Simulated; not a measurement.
# SnC (honeycomb monolayer): the gap up the ladder of methods

Aim: the gap of SnC (honeycomb monolayer) at several levels of theory on one structure, with the time that each takes.

Method: density functionals, hybrids and G0W0, plane waves, PAW.

## (1) Starting point

The cell holds 2 atoms: 1 Sn and 1 C. Its edges and angles: a = 3.556 Å, b = 3.556 Å, c = 23.200 Å, α = 90.0°, β = 90.0°, γ = 120.0°. Vacuum lies along c.

The structure was relaxed with PBEsol-D3(BJ). The runs that relaxed it are not among those shown. The Coulomb interaction is cut off across the vacuum.

The logs state that the PAW files were generated under PBE.

## (2) PBEsol on the 6×6×1 mesh

Levels along a band path and on the mesh show where this functional puts the band edges.

This step: DFT, PBEsol, plane waves, PAW; PAW set soft_1.

File input.yaml:

```yaml
crystal:
  lattice:
    - [3.5557480659, 0.0, 0.0]
    - [-1.7778740329, 3.0793681545, 0.0]
    - [0.0, 0.0, 23.2]
  atoms:
    - { symbol: Sn, position: [0.3333333333, 0.6666666667, 0.5] }
    - { symbol: C, position: [0.6666666667, 0.3333333333, 0.5] }
  periodic: [true, true, false]
kpoints:
  mp_grid: { grid: [6, 6, 1] }
  band_path:
    path:
      - [0, 0, 0]
      - [0.5, 0, 0]
      - [0.3333333333333, 0.3333333333333, 0]
      - [0, 0, 0]
    npoints: 10
hamiltonian:
  xc: pbesol
  pseudopotentials: { kind: paw, paw: { folder: soft_1 }, xc_functional: pbe }
scf:
  occupations: { method: fermi_dirac, width: 0.02 }
  n_extra_bands: 4
output:
  eigenvalues: true
  write_density: true
  write_potential: true
  elf: true
  volumetric_format: npy
```

Launch:

```sh
> dft run input.yaml --threads 8 --pin off --max-ram 17510MiB --backend cpu --events-out ev --progress --plain --runs-dir out
```

Numbers of over 12 decimals in the logs are rounded to 6 here.

Log:

```text
scf.n_extra_bands = 4 over 9 filled bands (N_el = 18.0): the run solves 13 bands
Engine: dft, x86_64-unknown-linux-gnu
Pseudopotentials: kind: paw
Pseudopotential: Sn, paw, valence charge 14, recommended cutoff 420 eV (normal), soft_1/Sn.paw
Pseudopotential: C, paw, valence charge 4, recommended cutoff 420 eV (normal), soft_1/C.paw
Functional definition: PBEsol
  exchange = pbesol_x
  correlation = pbesol_c
Crystal: 2 atoms, lattice volume = 254.027 Å³
Basis set: ecut = 420 eV, 4907 PW (Γ)
Bands: 13, of which v1, the nominal top of the filled ones, is band 9 counted from 1 (8 counted from 0)
Symmetry: 12 space group operations
Space group: P-6m2 (ITA 187), of the structure as read, at distance tolerance 6.3e-5 Å
k-points: 7 of 36 (time reversal used)
Non-local potential: Sn, projectors of the file, l = 0: 2, l = 1: 2, l = 2: 2, l = 3: 1
Non-local potential: C, projectors of the file, l = 0: 2, l = 1: 2, l = 2: 1
PAW form: soft (Blöchl's): semilocal exchange-correlation on the pseudo side does not see the compensation charge
PAW frozen core: Sn, regenerated for the run's functional, and the local potential with it (the file was generated under x = pbe(κ = 0.804, μ = 0.219515), c = pbe(β = 0.066725))
PAW frozen core: C, regenerated for the run's functional, and the local potential with it (the file was generated under x = pbe(κ = 0.804, μ = 0.219515), c = pbe(β = 0.066725))
PAW one-centre angular grid: Sn, 590 points (default); XC on 64 Gauss nodes
PAW one-centre angular grid: C, 110 points (default); XC on 64 Gauss nodes
Initial density: superposition of atomic densities (neutral atoms: chi_scale 0, normalization atom)
Initial wavefunctions: pseudopotential atomic-orbital guess
Functional: x = pbesol(κ = 0.804, μ = 0.123457), c = pbesol(β = 0.046)
SCF iter   1: F=—  HF=-6196.218513 eV  |F-HF|=—  |Δ(HF+E_count)|=         —  Δρ=4.52e-2  dr2=9.25e0  ethr=3.10e-3  ⟨swp⟩=11.9  Hψ=878  notcnv=0
preconditioner: auto → none  [insulator: Δε(μ)=2.291 eV  Ē_g=18.774 eV  σ=0.020 eV  W_gap=1.00  n_scr=12 (ndim 8)  ℏωp=9.9 eV  f_vac=0.771  D(μ)=0.00/eV (n_scr^D=0)  ε∞_Penn≈1.3]
SCF iter   2: F=—  HF=-6194.739249 eV  |F-HF|=—  |Δ(HF+E_count)|=    1.48e0  Δρ=3.39e-2  dr2=3.74e0  ethr=3.10e-3  ⟨swp⟩=5.1  Hψ=347  notcnv=0
SCF iter   3: F=—  HF=-6193.800939 eV  |F-HF|=—  |Δ(HF+E_count)|=   9.38e-1  Δρ=6.50e-3  dr2=7.24e-2  ethr=3.10e-3  ⟨swp⟩=4.1  Hψ=271  notcnv=0
SCF iter   4: F=—  HF=-6193.793601 eV  |F-HF|=—  |Δ(HF+E_count)|=   7.34e-3  Δρ=2.38e-3  dr2=1.33e-2  ethr=4.02e-4  ⟨swp⟩=4.1  Hψ=209  notcnv=0
SCF iter   5: F=—  HF=-6193.789141 eV  |F-HF|=—  |Δ(HF+E_count)|=   4.46e-3  Δρ=7.93e-4  dr2=1.53e-3  ethr=7.39e-5  ⟨swp⟩=3.6  Hψ=200  notcnv=0
SCF iter   6: F=—  HF=-6193.788812 eV  |F-HF|=—  |Δ(HF+E_count)|=   3.29e-4  Δρ=1.17e-4  dr2=2.44e-5  ethr=8.49e-6  ⟨swp⟩=3.1  Hψ=202  notcnv=0
SCF iter   7: F=—  HF=-6193.788804 eV  |F-HF|=—  |Δ(HF+E_count)|=   8.08e-6  Δρ=5.01e-5  dr2=5.31e-6  ethr=1.36e-7  ⟨swp⟩=3.4  Hψ=221  notcnv=0
SCF iter   8: F=—  HF=-6193.788802 eV  |F-HF|=—  |Δ(HF+E_count)|=   2.03e-6  Δρ=1.57e-5  dr2=5.30e-7  ethr=2.95e-8  ⟨swp⟩=2.9  Hψ=180  notcnv=0
SCF iter   9: F=-6193.788802 eV  HF=-6193.788802 eV  |F-HF|=1.88e-8  |Δ(HF+E_count)|=   2.07e-7  Δρ=4.05e-6  dr2=3.09e-8  ethr=5.56e-10  ⟨swp⟩=6.7  Hψ=494  notcnv=0
SCF 1 converged in 9 iterations: F = -6193.788802 eV  dr2 = 3.09e-8
[...]
NSCF: frozen V_eff on 31 k-points
WARN: The output density's exchange-correlation potential varies sharply where the density is thin. Do not read a vacuum level from v_tot or v_xc, or from such a field of the output density. On a cell that repeats whose density bears no net charge and no dipole along the vacuum's axis use v_es (v_loc + v_h of the components); under efield.dipole_correction with no amplitude use v_es + v_field, which holds any externa [...]
SCF converged after 9 iterations
Free energy (F): -6193.788802 eV
Harris-Foulkes:  -6193.788802 eV  (|F-HF|=1.88e-8)
Internal energy: -6193.788802 eV  (E = F + TS)
E sigma→0 (E₀):  -6193.788802 eV
Fermi energy:    -4.027098 eV
--- Per-component energies (eV) ---
  E_band       = -333.490880
  E_kinetic    = 252.455586
  E_local      = -15032.639655  (includes V_loc(G=0)·N_el)
  E_nonlocal   = 170.999726
  E_hartree    = 7372.354830
  E_xc         = -169.468048
  E_vxc        = -135.722521  (∫ρ·V_xc dr)
  E_paw        = -4393.308117  (= ΣΔE_a)
  E_vpaw       = -333.293403  (= ΣTr[D̂ρ^β])
  E_aug_tail   = 0.000322  (compensation charges beyond the density's cutoff)
  E_ewald      = 5605.510614
  E_core_change = 0.305940  (= ΣΔE_core)
  E_smearing   = -0.000000  (= −TS)
  E_closure    = -0.000000  (closes the sum)
  Σ components = -6193.788802   (vs F -6193.788802, Δ=0.00e0)
--- Band table (eV; the first three rows and the last of 7) ---
  k-point 0: bands = [... 5 lower, -17.0771, -7.6958, -5.2198, -5.2198, -3.4537, -0.5281 (-0.5325°), -0.5072, 0.6082]
  k-point 1: bands = [... 5 lower, -16.7155, -7.3638, -7.2827, -5.8387, -2.2308, -0.3495 (-0.3505°), -0.0228, 0.8018]
  k-point 2: bands = [... 5 lower, -15.6725, -10.2559, -6.8076, -6.1621, -1.6973, -1.1998, 0.6754, 1.6387]
  k-point 6: bands = [... 5 lower, -14.1019, -11.8351, -9.3818, -4.6144, -2.5402, 0.7164, 1.7690, 2.7285]
  ° read free of the cell's end (the report's vacuum.weakly_bound_levels)
```

Elapsed: 1.1 s, on 8 threads of AMD EPYC 7B13 (Zen 3), shared host; peak memory 0.54 GiB.

In the SCF lines HF is the Harris–Foulkes energy and dr2 the Hartree energy of the density residual, in eV; the loop may stop once dr2 is under the threshold and the program's other checks hold. Hψ counts applications of the Hamiltonian.

This step gave:

```
filled bands                    : 9
gap                             : 1.161 eV
valence top at                  : K
conduction bottom at            : Γ
least direct gap                : 1.766 eV
cell height                     : 23.2 Å
thickness between outer atoms   : 0 Å
ionisation potential (top face) : 4.614 eV
electron affinity (top face)    : 3.454 eV
```

Over mesh and path the gap is 1.161 eV, from k = (0.333, 0.333, 0.000) to k = Γ. The least direct gap found is 1.766 eV, at k = Γ. The program's warnings for this run: xc potential rough in thin density.

## (3) PBEsol+SOC on the 6×6×1 mesh

This run has two-component orbitals with spin-orbit coupling.

This step: DFT, PBEsol with spin-orbit coupling, plane waves, PAW; PAW set soft_1.

File input.yaml:

```yaml
crystal:
  lattice:
    - [3.5557480659, 0.0, 0.0]
    - [-1.7778740329, 3.0793681545, 0.0]
    - [0.0, 0.0, 23.2]
  atoms:
    - { symbol: Sn, position: [0.3333333333, 0.6666666667, 0.5] }
    - { symbol: C, position: [0.6666666667, 0.3333333333, 0.5] }
  periodic: [true, true, false]
kpoints:
  mp_grid: { grid: [6, 6, 1] }
  band_path:
    path: [[0.0, 0.0, 0.0], [0.5, 0.0, 0.0], [0.3333333333, 0.3333333333, 0.0]]
    npoints: 1
hamiltonian:
  xc: pbesol
  pseudopotentials: { kind: paw_fr, paw: { folder: soft_1 }, xc_functional: pbe }
scf:
  occupations: { method: fermi_dirac, width: 0.02 }
  n_extra_bands: 8
magnetization:
  noncollinear: true
  spin_orbit: true
output:
  eigenvalues: true
```

Log:

```text
[...]
non-collinear run that drives no moment, with spin-orbit: no starting moment large enough to seed its density (crystal.atoms[].spin), no starting occupations that ask for one, no magnetisation constraint and no magnetic field, so the semilocal B_xc is pinned to zero
Crystal: 2 atoms, lattice volume = 254.027 Å³
Basis set: ecut = 420 eV, 4907 PW (Γ)
Bands: 26, of which v1, the nominal top of the filled ones, is band 18 counted from 1 (17 counted from 0)
Symmetry: 12 space group operations + 12 with time reversal
[...]
k-points: 7 of 36 (time reversal used)
Projection manifold: j_resolved (fully-relativistic pseudo-atomic orbitals)
[...]
SCF iter   1: F=—  HF=-6198.299079 eV  |F-HF|=—  |Δ(HF+E_count)|=         —  Δρ=4.51e-2  dr2=9.19e0  dr2_m=0.00e0 (ungated)  ethr=3.10e-3  |M|=0.00e0 ∫|m|=0.00e0 μB  |m|>n=0.0e0 m-floor=0.0e0 τ_xc=0.0e0  β_m=0.30  ⟨swp⟩=17.4  Hψ=1894  notcnv=0
[...]
SCF converged after 7 iterations
Magnetization: |M| = 0.0000 μB,  M = (+0.0000, +0.0000, +0.0000) μB
Absolute magnetization: 0.0000 μB (∫|m|)
  site 0: m = (+0.0000, +0.0000, +0.0000) μB, |m| = 0.0000 μB  (R = 0.85 Å)
  site 1: m = (+0.0000, +0.0000, +0.0000) μB, |m| = 0.0000 μB  (R = 0.85 Å)
Free energy (F): -6195.884234 eV
[...]
Internal energy: -6195.884234 eV  (E = F + TS)
E sigma→0 (E₀):  -6195.884234 eV
Fermi energy:    -4.026145 eV
[...]
--- Band table (eV; the first three rows and the last of 7) ---
  k-point 0: bands = [... 14 lower, -5.2875, -5.2875, -5.1660, -5.1660, -3.4508, -3.4508, -0.5263 (-0.5307°), -0.5263 (-0.5307°), ... 4 higher]
  k-point 1: bands = [... 14 lower, -7.2514, -7.2514, -5.8410, -5.8410, -2.2311, -2.2311, -0.3522 (-0.3531°), -0.3522 (-0.3531°), ... 4 higher]
  k-point 2: bands = [... 14 lower, -6.8280, -6.8280, -6.1560, -6.1560, -1.7025, -1.7025, -1.1987, -1.1987, ... 4 higher]
  k-point 6: bands = [... 14 lower, -9.5111, -9.2718, -4.6231, -4.6097, -2.5574, -2.5457, 0.7160, 0.7199, ... 4 higher]
  ° read free of the cell's end (the report's vacuum.weakly_bound_levels)
```

Run time: 2.7 s. Hardware: 8 threads; peak memory 1 GiB; 17 s of CPU time.

This step gave:

| Item | Value |
| --- | --- |
| gap | 1.159 eV |
| valence top at | K |
| conduction bottom at | Γ |
| least direct gap | 1.715 eV |
| cell height | 23.2 Å |
| thickness between outer atoms | 0 Å |
| ionisation potential (top face) | 4.610 eV |
| electron affinity (top face) | 3.451 eV |

Over mesh and listed points the gap is 1.159 eV, from k = (0.333, 0.333, 0.000) to k = Γ. The least direct gap found is 1.715 eV, at k = Γ. PBEsol+SOC against PBEsol: 1.159 − 1.161 = −0.002 eV, with the same mesh, set of files (read in its fully relativistic form for the spin-orbit run) and cutoff, and both edges at the same k points. The spin-orbit run sees mesh and listed points alone, so its gap is an upper bound: the coupling can move an edge off these points, the more so as this crystal has no centre of inversion, and the change over the zone, its sign included where it is small, is not known.

## (4) HSE06 on the 6×6×1 mesh

HSE06 mixes in a quarter of exact exchange at short range.

This step: DFT, HSE06, plane waves, PAW; PAW set soft_1.

input.yaml, the sections that differ from step 3:

```yaml
hamiltonian:
  xc: hse06
  pseudopotentials: { kind: paw, paw: { folder: soft_1 } }
scf:
  occupations: { method: fixed }
  n_extra_bands: 4
# crystal, kpoints, output: as in step 3
# magnetization: removed
```

Log:

```text
[...]
davidson cushion auto → on  (no smearing: the cushion is to keep the highest requested band from converging to the state above it; pin scf.eigensolver.cushion to override)
Crystal: 2 atoms, lattice volume = 254.027 Å³
Basis set: ecut = 420 eV, 4907 PW (Γ)
Bands: 13, of which v1, the nominal top of the filled ones, is band 9 counted from 1 (8 counted from 0)
Symmetry: 12 space group operations
[...]
k-points: 7 of 36 (time reversal used)
[...]
--- Band table (eV; the first three rows and the last of 7) ---
  k-point 0: bands = [... 5 lower, -18.7139, -8.3171, -5.5783, -5.5783, -2.9170, -0.3743, -0.3644, 0.7530]
  k-point 1: bands = [... 5 lower, -18.3208, -7.8514, -7.8379, -6.2421, -1.7277, -0.0713, 0.2007, 1.0229]
  k-point 2: bands = [... 5 lower, -17.2000, -11.0171, -7.2926, -6.5920, -1.0647, -0.6629, 0.9462, 1.7028]
  k-point 6: bands = [... 5 lower, -15.5981, -12.6474, -10.0576, -4.9113, -2.0834, 1.6068, 2.2067, 3.3784]
  the weakly bound empty levels are not read free of the cell's end (exact_exchange)
[key lines of the parts left out:]
Free energy (F): -6276.635854 eV
Fermi energy:    -4.911289 eV
```

It took 17 s on 8 threads; peak memory 2.8 GiB.

This step gave:

```
gap                             : 1.994 eV
valence top at                  : K
conduction bottom at            : Γ
least direct gap                : 2.661 eV
ionisation potential (top face) : 4.911 eV
electron affinity (top face)    : 2.917 eV
exact-exchange fraction         : 0.25
```

Over mesh and listed points the gap is 1.994 eV, from k = (0.333, 0.333, 0.000) to k = Γ. The least direct gap found is 2.661 eV, at k = Γ. HSE06 against PBEsol: 1.994 − 1.161 = +0.833 eV, with the same mesh, files and cutoff, and both edges at the same k points.

## (5) G0W0@PBEsol, 6×6×1 mesh, 374 empty bands, screening to 75 eV, PAW set soft_1 files

G0W0 replaces the xc potential by a self-energy built once from the orbitals of the start. Levels are corrected in the window of bands that the input names, at points of the mesh.

This step: G0W0 on PBEsol, plane waves, PAW; PAW set soft_1.

File input.yaml:

```yaml
crystal:
  lattice:
    - [3.5557480659, 0.0, 0.0]
    - [-1.7778740329, 3.0793681545, 0.0]
    - [0.0, 0.0, 23.2]
  atoms:
    - { symbol: Sn, position: [0.3333333333, 0.6666666667, 0.5] }
    - { symbol: C, position: [0.6666666667, 0.3333333333, 0.5] }
  periodic: [true, true, false]
kpoints:
  mp_grid: { grid: [6, 6, 1] }
hamiltonian:
  xc: pbesol
  pseudopotentials: { kind: paw, paw: { folder: soft_1 }, xc_functional: pbe }
scf:
  occupations: { method: fixed }
  convergence: { dr2_threshold: 1.0e-10 }
gw:
  n_empty_bands: 374
  ecut_chi: 75.0
  qp_bands: [v2, c2]
  qp_kpoints: band_edges
  screening: { model: contour_deformation }
```

Log:

```text
[...]
Crystal: 2 atoms, lattice volume = 254.027 Å³
Basis set: ecut = 420 eV, 4907 PW (Γ)
Bands: 13, of which v1, the nominal top of the filled ones, is band 9 counted from 1 (8 counted from 0)
Symmetry: 12 space group operations
[...]
k-points: 7 of 36 (time reversal used)
[...]
1    11     -0.3496    -3.7368    -2.8529    -6.9657  0.7340     0.0292     0.0262  root
[...]
6     8     -9.3819   -17.1110     3.2295   -13.4151  0.6287    -9.8690    -9.8483  root
     6     9     -4.6145   -15.4657     1.4576   -13.6021  0.6900    -5.0277    -5.0204  root
     6    10     -2.5403    -6.9125    -3.2554   -10.6356  0.7306    -2.0624    -2.0727  root
     6    11      0.7163    -8.6829    -5.0127   -14.4767  0.6514     1.5493     1.4975  root
[key lines of the parts left out:]
SCF converged after 11 iterations
Free energy (F): -6193.788802 eV
Fermi energy:    -4.614515 eV
```

The job ended after 51 s (8 threads; peak memory 4.6 GiB).

Numbers from this step:

* bands summed: 383
* plane waves in the screening matrix: 399
* G0W0 gap over the corrected points: 2.284 eV
* k of the valence top: 0.3333, 0.3333, 0
* k of the conduction bottom: 0, 0, 0
* starting gap on the mesh: 1.161 eV
* Z at the valence top: 0.6900
* Z at the conduction bottom: 0.7291
* least direct G0W0 gap over the corrected points: 2.860 eV

Over 6 of 7 irreducible mesh points the G0W0 gap is 2.284 eV, from k = (0.333, 0.333, 0.000) to k = Γ. The PBEsol gap of this run on the mesh is 1.161 eV. The two states that bound the G0W0 gap lie that far apart at the start, so the correction of the gap is 2.284 − 1.161 = +1.123 eV.

## (6) The ladder

Each gap is the least one over the points named; times are wall times on shared hosts, not benchmarks. A G0W0 time includes the run's own self-consistent start. Runs with listed points see these and the mesh alone, so an edge that moves elsewhere is missed. Rows marked * are further runs, not shown as steps, whose inputs differ from the G0W0 step on the same start in the columns given; solver thresholds can differ too.

```tsv
level	mesh	files, cutoff	bands summed, screening	points	gap (eV)	valence top	conduction bottom	least direct gap (eV)	time
PBEsol	6×6×1	soft_1 PAW, 420 eV	-	mesh and path	1.161	(0.333, 0.333, 0.000)	Γ	1.766	1.1 s
PBEsol+SOC	6×6×1	soft_1 PAW, 420 eV	-	mesh and listed points	1.159	(0.333, 0.333, 0.000)	Γ	1.715	2.7 s
HSE06	6×6×1	soft_1 PAW, 420 eV	-	mesh and listed points	1.994	(0.333, 0.333, 0.000)	Γ	2.661	17 s
G0W0@PBEsol*	6×6×1	soft_1 PAW, 420 eV	160, 41 eV	6 of 7 irreducible mesh points	2.170	(0.333, 0.333, 0.000)	Γ	2.624	9.9 s
G0W0@PBEsol	6×6×1	soft_1 PAW, 420 eV	383, 75 eV	6 of 7 irreducible mesh points	2.284	(0.333, 0.333, 0.000)	Γ	2.860	51 s
```

## (7) Outcome

| Item | Value |
| --- | --- |
| PBEsol, over mesh and path | 1.161 eV |
| PBEsol+SOC, over mesh and listed points | 1.159 eV |
| HSE06, over mesh and listed points | 1.994 eV |
| G0W0@PBEsol (383 bands, 6×6×1), over 6 of 7 irreducible mesh points | 2.284 eV |
| known limits | finite bands, screening cutoff and k mesh; no spin-orbit coupling in G0W0 |

The rows run from 1.159 eV (PBEsol+SOC) to 2.284 eV (G0W0@PBEsol (383 bands, 6×6×1)). They differ in bands and screening cutoff of G0W0 and the points over which the gap was sought as well as in level, so only pairs that share these are like for like. PBEsol+SOC against PBEsol: 1.159 − 1.161 = −0.002 eV, with the same mesh, set of files (read in its fully relativistic form for the spin-orbit run) and cutoff, and both edges at the same k points. The spin-orbit run sees mesh and listed points alone, so its gap is an upper bound: the coupling can move an edge off these points, the more so as this crystal has no centre of inversion, and the change over the zone, its sign included where it is small, is not known. HSE06 against PBEsol: 1.994 − 1.161 = +0.833 eV, with the same mesh, files and cutoff, and both edges at the same k points. G0W0@PBEsol (383 bands, 6×6×1) moves the gap of its own start on the mesh by 2.284 − 1.161 = +1.123 eV, between the same two levels. Both edges that PBEsol shows over mesh and path lie at k points where levels were corrected. Levels at other points were not corrected, so a lower G0W0 gap elsewhere in the zone is not ruled out. What spin-orbit coupling does to the G0W0 levels was not computed, so no sum with the G0W0 gap is formed. For G0W0@PBEsol: from 160 bands and 41 eV to 383 bands and 75 eV the gap moves by 2.284 − 2.170 = +0.114 eV; bands and screening cutoff rise together, so their parts are not told apart. Two runs can't test a law of convergence, so the limit is not known. The G0W0 runs are scalar-relativistic. No pair of G0W0 runs that differ in the mesh alone is shown (6×6×1 is a supercell whose nearest images lie 21 Å apart), so the error from the mesh is not known here. G0W0 is shown with one set of atomic data (soft_1 PAW), so the error from the files is not known here.

[Paths, hosts, dates, memory and timing lines, banners, echoed tables and standing remarks are left out of the program output.]

[Logs are printed without paths, hosts, clocks, repeated set-up lines and the standing remarks that a program may print on its own settings, such as how far it seeks lower states.]

[Runs of the session that timed out or met a known fault of the program may be left out.]

[Cells called generated may have been cut or substituted from an entry of the Crystallography Open Database or the Materials Project.]

[Hosts, paths, dates, database ids (printed as entryN), source tags and the programs' standing remarks are cut or masked in the printed files.]
